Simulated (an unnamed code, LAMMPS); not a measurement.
# Molecular dynamics of glassy 63SiO2-14B2O3-11Na2O-11CaO (mol %) (111 atoms), part 2 of 3

Aim: follow glassy 63SiO2-14B2O3-11Na2O-11CaO (mol %) (111 atoms) for a short time with forces from DFT, then look at structure and electrons in the last frame.

unnamed code; Kohn-Sham DFT, LDA, PAW (set soft_2), plane waves.

The cell: 22 Si, 10 B, 8 Na, 4 Ca and 67 O. The quench rate of 100 K/ps is many orders above laboratory rates. The starting topology of bonds comes from the classical model. The Brillouin zone is sampled at Γ only, in a cell whose shortest periodic width is 11 Å.

So far. Step 3 (Single point at the start): The r.m.s. force component of 1.1 eV/Å sets the starting point.

## 4. Dynamics at 600 K

A Nosé–Hoover thermostat steers the temperature while disturbing the dynamics little. The time step is 1.0 fs.

input.yaml

```yaml
crystal:
  lattice:
    - [11.08914, 0.0, 0.0]
    - [0.0, 11.08914, 0.0]
    - [0.0, 0.0, 11.08914]
  atoms:
    [... the 111 atom lines of step 3 ...]
kpoints:
  mp_grid: { grid: [1, 1, 1] }
hamiltonian:
  xc: lda
scf:
  occupations: { method: gaussian, width: 0.025 }
output:
  forces: true
md:
  timestep: 1.0
  n_steps: 214
  ensemble: nvt_nose_hoover
  temperature: 600
  initial_velocities: maxwell_boltzmann
  seed: 99
```

The run is started by

```
$ dft run input.yaml --threads 4 --pin off --max-ram 8192MiB --backend cpu --events-out ev --progress --plain --runs-dir out
```

Output:

```text
Warning: md: disabling space-group detection — thermal motion breaks the input geometry's symmetry, so no spatial operation reduces the k-mesh or symmetrises the density; time reversal is kept, so that k and −k are solved as one point where they differ and the mesh holds both, and exact exchange and, on two spinor components, a DFT+U term hold to it where the run has them: [...]
[...]
Crystal: 111 atoms, lattice volume = 1363.621 Å³
Basis set: ecut = 420 eV, 26745 PW (Γ)
Bands: 427, of which v1, the nominal top of the filled ones, is band 316 counted from 1 (315 counted from 0)
Symmetry: 1 space group operations
k-points: 1
[...]
SCF iter   1: F=—  HF=-71027.333825 eV  |F-HF|=—  |Δ(HF+E_count)|=         —  Δρ=1.35e-2  dr2=2.32e0  ethr=1.77e-3  ⟨swp⟩=7.0  Hψ=2065  notcnv=0  defer=83
[...]
SCF iter  10: F=-71026.603057 eV  HF=-71026.603057 eV  |F-HF|=6.24e-9  |Δ(HF+E_count)|=   1.20e-8  Δρ=2.17e-6  dr2=8.97e-8  ethr=1.58e-11  ⟨swp⟩=2.0  Hψ=1284  notcnv=0
SCF 1 converged in 10 iterations: F = -71026.603057 eV  dr2 = 8.97e-8
[...]
md step     0: t =     0.00 fs  T =   600.0 K  F+E_penalty+E_count = -71026.60305671 eV  E_kin = 8.531160 eV  conserved = -71018.07189678 eV  (10 SCF iters)
[... from here on, the SCF cycles and remarks between the steps are left out ...]
md step     1: t =     1.00 fs  T =   608.2 K  F+E_penalty+E_count = -71026.72105314 eV  E_kin = 8.648171 eV  conserved = -71018.07287920 eV  (8 SCF iters)
md step     2: t =     2.00 fs  T =   614.6 K  F+E_penalty+E_count = -71026.81224236 eV  E_kin = 8.738698 eV  conserved = -71018.07351478 eV  (8 SCF iters)
md step     3: t =     3.00 fs  T =   618.5 K  F+E_penalty+E_count = -71026.86760526 eV  E_kin = 8.793836 eV  conserved = -71018.07367238 eV  (9 SCF iters)
md step     4: t =     4.00 fs  T =   619.8 K  F+E_penalty+E_count = -71026.88580923 eV  E_kin = 8.812312 eV  conserved = -71018.07327768 eV  (8 SCF iters)
md step     5: t =     5.00 fs  T =   619.0 K  F+E_penalty+E_count = -71026.87422481 eV  E_kin = 8.801463 eV  conserved = -71018.07236388 eV  (4 SCF iters)
md step     6: t =     6.00 fs  T =   617.2 K  F+E_penalty+E_count = -71026.84817841 eV  E_kin = 8.776428 eV  conserved = -71018.07111797 eV  (4 SCF iters)
md step     7: t =     7.00 fs  T =   615.9 K  F+E_penalty+E_count = -71026.82785811 eV  E_kin = 8.757060 eV  conserved = -71018.06988186 eV  (4 SCF iters)
md step     8: t =     8.00 fs  T =   616.3 K  F+E_penalty+E_count = -71026.83302054 eV  E_kin = 8.762713 eV  conserved = -71018.06905974 eV  (4 SCF iters)
md step     9: t =     9.00 fs  T =   619.3 K  F+E_penalty+E_count = -71026.87681302 eV  E_kin = 8.806217 eV  conserved = -71018.06896724 eV  (4 SCF iters)
md step    10: t =    10.00 fs  T =   625.2 K  F+E_penalty+E_count = -71026.96093433 eV  E_kin = 8.889158 eV  conserved = -71018.06970502 eV  (8 SCF iters)
md step    11: t =    11.00 fs  T =   633.0 K  F+E_penalty+E_count = -71027.07423330 eV  E_kin = 9.000551 eV  conserved = -71018.07108713 eV  (4 SCF iters)
md step    12: t =    12.00 fs  T =   641.4 K  F+E_penalty+E_count = -71027.19563293 eV  E_kin = 9.119719 eV  conserved = -71018.07268774 eV  (4 SCF iters)
md step    13: t =    13.00 fs  T =   648.6 K  F+E_penalty+E_count = -71027.30062709 eV  E_kin = 9.222655 eV  conserved = -71018.07398018 eV  (4 SCF iters)
md step    14: t =    14.00 fs  T =   653.4 K  F+E_penalty+E_count = -71027.36930991 eV  E_kin = 9.289873 eV  conserved = -71018.07452139 eV  (4 SCF iters)
md step    15: t =    15.00 fs  T =   655.0 K  F+E_penalty+E_count = -71027.39315681 eV  E_kin = 9.313021 eV  conserved = -71018.07412789 eV  (4 SCF iters)
md step    16: t =    16.00 fs  T =   653.9 K  F+E_penalty+E_count = -71027.37782228 eV  E_kin = 9.297575 eV  conserved = -71018.07297449 eV  (4 SCF iters)
md step    17: t =    17.00 fs  T =   651.3 K  F+E_penalty+E_count = -71027.34034809 eV  E_kin = 9.260077 eV  conserved = -71018.07156855 eV  (4 SCF iters)
md step    18: t =    18.00 fs  T =   648.5 K  F+E_penalty+E_count = -71027.30146444 eV  E_kin = 9.220654 eV  conserved = -71018.07052440 eV  (4 SCF iters)
md step    19: t =    19.00 fs  T =   646.6 K  F+E_penalty+E_count = -71027.27650264 eV  E_kin = 9.194270 eV  conserved = -71018.07021602 eV  (4 SCF iters)
md step    20: t =    20.00 fs  T =   646.0 K  F+E_penalty+E_count = -71027.26987623 eV  E_kin = 9.185426 eV  conserved = -71018.07055964 eV  (8 SCF iters)
md step    21: t =    21.00 fs  T =   646.3 K  F+E_penalty+E_count = -71027.27616972 eV  E_kin = 9.189140 eV  conserved = -71018.07112089 eV  (5 SCF iters)
md step    22: t =    22.00 fs  T =   646.8 K  F+E_penalty+E_count = -71027.28639706 eV  E_kin = 9.196877 eV  conserved = -71018.07144504 eV  (4 SCF iters)
md step    23: t =    23.00 fs  T =   647.3 K  F+E_penalty+E_count = -71027.29476115 eV  E_kin = 9.203040 eV  conserved = -71018.07132993 eV  (4 SCF iters)
[...]
md step   207: t =   207.00 fs  T =   644.0 K  F+E_penalty+E_count = -71029.68452620 eV  E_kin = 9.156281 eV  conserved = -71018.07665599 eV  (3 SCF iters)
md step   208: t =   208.00 fs  T =   648.8 K  F+E_penalty+E_count = -71029.75784416 eV  E_kin = 9.224864 eV  conserved = -71018.07690282 eV  (4 SCF iters)
md step   209: t =   209.00 fs  T =   653.5 K  F+E_penalty+E_count = -71029.82977317 eV  E_kin = 9.292068 eV  conserved = -71018.07699175 eV  (4 SCF iters)
md step   210: t =   210.00 fs  T =   658.0 K  F+E_penalty+E_count = -71029.89895607 eV  E_kin = 9.356492 eV  conserved = -71018.07694949 eV  (9 SCF iters)
md step   211: t =   211.00 fs  T =   662.4 K  F+E_penalty+E_count = -71029.96599663 eV  E_kin = 9.418663 eV  conserved = -71018.07683858 eV  (4 SCF iters)
md step   212: t =   212.00 fs  T =   666.7 K  F+E_penalty+E_count = -71030.03240060 eV  E_kin = 9.479969 eV  conserved = -71018.07676344 eV  (3 SCF iters)
md step   213: t =   213.00 fs  T =   671.0 K  F+E_penalty+E_count = -71030.09894079 eV  E_kin = 9.541043 eV  conserved = -71018.07684590 eV  (4 SCF iters)
md step   214: t =   214.00 fs  T =   675.2 K  F+E_penalty+E_count = -71030.16379035 eV  E_kin = 9.599953 eV  conserved = -71018.07717804 eV  (8 SCF iters)
SCF converged after 8 iterations
Free energy (F): -71030.163790 eV
[...]
Internal energy: -71030.163790 eV  (E = F + TS)
E sigma→0 (E₀):  -71030.163790 eV
Fermi energy:    5.925832 eV
[...]
--- Forces (eV/Å), atoms counted from 1 ---
  atom   1  Si    -1.73816145    -0.64688968    -0.78438384
  atom   2  Si     0.03084987     0.27477390    -1.58045240
  atom   3  Si    -0.42114418     3.48008089    -0.06696615
  atom   4  Si     0.51898441     0.98962893    -1.05390678
  atom   5  Si    -1.99332919    -1.06316912     0.71402057
  atom   6  Si     0.60713860     1.28808238    -0.04431980
  atom   7  Si    -1.64180623    -1.21606293    -1.18450838
  atom   8  Si    -1.64211836     0.82224003     0.90937686
  atom   9  Si    -0.82205285    -0.73715514     1.39852777
  atom  10  Si    -2.95770774     1.52533880     1.93366478
  atom  11  Si     1.05884345     1.56224460    -0.06470292
  atom  12  Si    -1.40366392     1.50376634     1.94742076
  atom  13  Si    -1.64845668    -0.05134233    -0.05315604
  atom  14  Si     0.46514759    -2.03375854     2.50810883
[...]
atom 110  O      0.62353667     0.15961411     0.20902594
  atom 111  O      0.34760089     0.87051746    -0.25956816
  max |Σ_I F_I| component: 5.79e-4 eV/Å
--- MD trajectory: 214 steps, t = 0.0 → 214.0 fs ---
  final state: T = 675.2 K   F+E_penalty+E_count = -71030.16379035 eV   E_kin = 9.599953 eV
  conserved energy: peak-to-peak 1.123e-2 eV (1.012e-4 eV/atom) over 214.0 fs
```

It took 32 min on 4 threads of Arm Neoverse V1, shared host; peak memory 2 GiB; 2 h of CPU time.

The program notes that it switched symmetry off.

Rows from the run:

```csv
time (fs),T (K),potential (meV/atom),conserved (meV/atom)
0.0,600,0.0,0.00
14.0,653,-6.9,-0.02
29.0,660,-8.0,0.01
43.0,760,-21.6,-0.03
57.0,660,-10.4,0.03
71.0,652,-11.5,0.01
86.0,715,-22.4,-0.04
100.0,657,-18.0,-0.03
114.0,688,-24.8,-0.03
128.0,645,-22.2,-0.02
143.0,601,-18.8,-0.03
157.0,554,-14.2,-0.03
171.0,552,-14.9,-0.04
185.0,628,-25.0,-0.07
200.0,636,-26.5,-0.05
214.0,675,-32.1,-0.05
```

Mean square displacement from the first frame to the last: Si 0.14 Å², B 0.11 Å², Na 1.1 Å², Ca 0.34 Å², O 0.27 Å².

Mean square displacement against time lag:

```csv
time lag (fs),B (Å²),Ca (Å²),Na (Å²),O (Å²),Si (Å²)
1.0,1.4e-4,5.1e-5,1.1e-4,9.2e-5,5.6e-5
5.0,0.00340,0.00126,0.00281,0.00225,0.00137
9.0,0.00973,0.00401,0.00909,0.00691,0.00417
14.0,0.0184,0.00946,0.0219,0.0152,0.00900
18.0,0.0238,0.0152,0.0358,0.0229,0.0132
23.0,0.0277,0.0239,0.0576,0.0331,0.0184
27.0,0.0295,0.0317,0.0782,0.0417,0.0223
31.0,0.0312,0.0402,0.101,0.0505,0.0261
36.0,0.0339,0.0512,0.133,0.0620,0.0310
40.0,0.0370,0.0602,0.160,0.0712,0.0352
45.0,0.0426,0.0715,0.196,0.0825,0.0408
49.0,0.0484,0.0804,0.226,0.0912,0.0454
54.0,0.0567,0.0913,0.264,0.101,0.0513
58.0,0.0630,0.0996,0.295,0.109,0.0560
62.0,0.0681,0.108,0.325,0.117,0.0606
67.0,0.0724,0.118,0.363,0.127,0.0662
71.0,0.0746,0.125,0.393,0.135,0.0704
76.0,0.0768,0.134,0.429,0.146,0.0754
80.0,0.0787,0.141,0.456,0.154,0.0792
84.0,0.0809,0.149,0.483,0.163,0.0828
89.0,0.0834,0.157,0.514,0.173,0.0873
93.0,0.0847,0.164,0.538,0.181,0.0908
98.0,0.0860,0.173,0.565,0.192,0.0953
102.0,0.0871,0.179,0.585,0.200,0.0989
107.0,0.0890,0.187,0.608,0.209,0.103
```

Over the second half of 214 fs the temperature averages 618 K with swings of 46 K r.m.s. The conserved energy stays within 0.10 meV/atom, peak to peak. From first frame to last Na has the largest mean square displacement, 1.1 Å² at the end; the farthest move is 1.69 Å. The run spans 0.21 ps, too short for its means to be equilibrium values.

## 5. Local order late in the run

The g(r) is a mean over the second half.

Density 2.61 g/cm³, 12.28 Å³ an atom.

Mean of 13 frames. g(r), total and by pair (bins of 0.2 Å):

```csv
r (Å),total,O-O,O-Si,O-B,O-Na,O-Ca,Si-Si
1.20,0.05,0.00,0.00,0.42,0.00,0.00,0.00
1.40,1.21,0.00,0.00,11.15,0.00,0.00,0.00
1.60,2.91,0.00,11.12,2.27,0.00,0.00,0.00
1.80,0.29,0.00,1.14,0.12,0.00,0.00,0.00
2.00,0.06,0.00,0.04,0.00,0.35,0.44,0.00
2.20,0.46,0.31,0.01,0.00,2.45,3.05,0.00
2.40,1.03,2.15,0.02,0.02,1.59,1.90,0.00
2.60,1.48,2.97,0.05,0.13,1.32,2.25,0.05
2.80,1.10,1.63,0.19,0.49,1.02,1.30,0.98
3.00,0.88,0.85,0.48,0.56,0.59,0.69,2.66
3.20,0.82,0.57,0.75,0.91,0.68,0.38,2.63
3.40,0.85,0.55,1.11,1.35,0.95,0.51,0.14
3.60,0.97,0.61,1.33,1.52,0.84,0.56,0.39
3.80,1.12,0.71,1.65,1.46,1.06,1.03,0.62
4.00,1.14,0.81,1.55,1.48,1.22,1.13,0.93
4.20,1.00,0.94,1.26,0.95,1.15,0.97,0.79
4.40,1.00,1.08,1.05,0.49,1.16,1.37,1.21
4.60,1.02,1.20,0.75,0.64,1.25,1.55,1.71
4.80,1.06,1.35,0.70,0.84,1.23,0.90,1.53
5.00,0.99,1.27,0.72,0.90,0.72,1.08,1.08
5.20,0.96,1.04,0.82,0.97,0.82,1.10,0.91
5.40,0.97,0.98,0.94,1.32,0.83,0.55,0.71
```

(Continued in part 3 of 3.)

[Logs are printed without paths, hosts, clocks, repeated set-up lines and the standing remarks that a program may print on its own settings, such as how far it seeks lower states.]

[Hosts, paths, dates, database ids (printed as entryN), source tags and the programs' standing remarks are cut or masked in the printed files.]
